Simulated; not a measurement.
# Ti(0001): dipole of the cell against applied field, fitted and tested on a withheld row

System: Ti(0001), 5 Ti in the cell. Cell as run: a = 2.950, b = 2.950, c = 27.369 Å, angles 90.0, 90.0, 60.0°, 5 atoms. From the study “How Ti(0001) screens a field”.

Method: plane-wave DFT, PBE, built-in PAW; screening of a field by a metal slab. The program's warnings: vacuum below Fermi and xc potential rough in thin density. The atoms are held at bulk positions with the tabulated experimental lattice constant.

Computed values, one withheld:

```tsv
applied field (V/Å)	dipole of the cell (e·Å)
-0.2	-0.1166
-0.1	-0.0583
-0.05	-0.0291
0	0.0000
0.05	0.0291
0.1	?
0.2	0.1166
0.4	0.2333
```

**Question.** What dipole of the cell should the row at applied field = 0.1 V/Å hold? Fit a suitable law to the other rows.

**Law.** In a weak field the induced dipole is proportional to the field, so the points should lie on a straight line whose intercept is the permanent dipole. In symbols, p = c0 + c1 F, with dipole of the cell in e·Å.

**Fit.** Least squares on 7 rows: the means are 0.0428571 for F and 0.025 for the value; the sums about the means are Sxx = 0.242143 and Sxy = 0.1412. So c1 = Sxy/Sxx = 0.583127 and c0 = 0.025 − c1 × 0.0428571 = 8.8496e-6.

```tsv
applied field (V/Å)	computed	fit	computed − fit
-0.2	-0.1166	-0.11662	0.00002
-0.1	-0.0583	-0.05830	0.00000
-0.05	-0.0291	-0.02915	0.00005
0	0.0000	0.00001	-0.00001
0.05	0.0291	0.02917	-0.00007
0.2	0.1166	0.11663	-0.00003
0.4	0.2333	0.23326	0.00004
```

The slope, 0.583 e Å²/V, is the response of the cell; times 14.40 eV Å it is a polarisability volume α of 8.4 Å³. Over the cell's area of 7.537 Å², 4πα/A = 14 Å, which in a slab model is d (1 − 1/ε).

**Prediction.** At applied field = 0.1 V/Å the law predicts 0.05832 e·Å. The computed value is 0.0583 e·Å, within one unit of its last digit of the prediction. The row lies between fitted rows, so this is an interpolation. The miss is of the size of the rounding of the printed values.

Wall times in the study that this comes from, which may hold more runs than are used here (SCF, PBE, Ti, 5 atoms, k-mesh 18×18×1, cutoff 420 eV): 8 runs, 19 to 26 s each, on 2 threads of Arm Neoverse V2, shared host.

[Logs are printed without paths, hosts, clocks, repeated set-up lines and the standing remarks that a program may print on its own settings, such as how far it seeks lower states.]

[Hosts, paths, dates, database ids (printed as entryN), source tags and the programs' standing remarks are cut or masked in the printed files.]

[Maps of the electrostatic potential energy from the program leave out the sawtooth potential of an applied field or a dipole correction, so their vacuum need not be flat; planar profiles and work functions include it.]
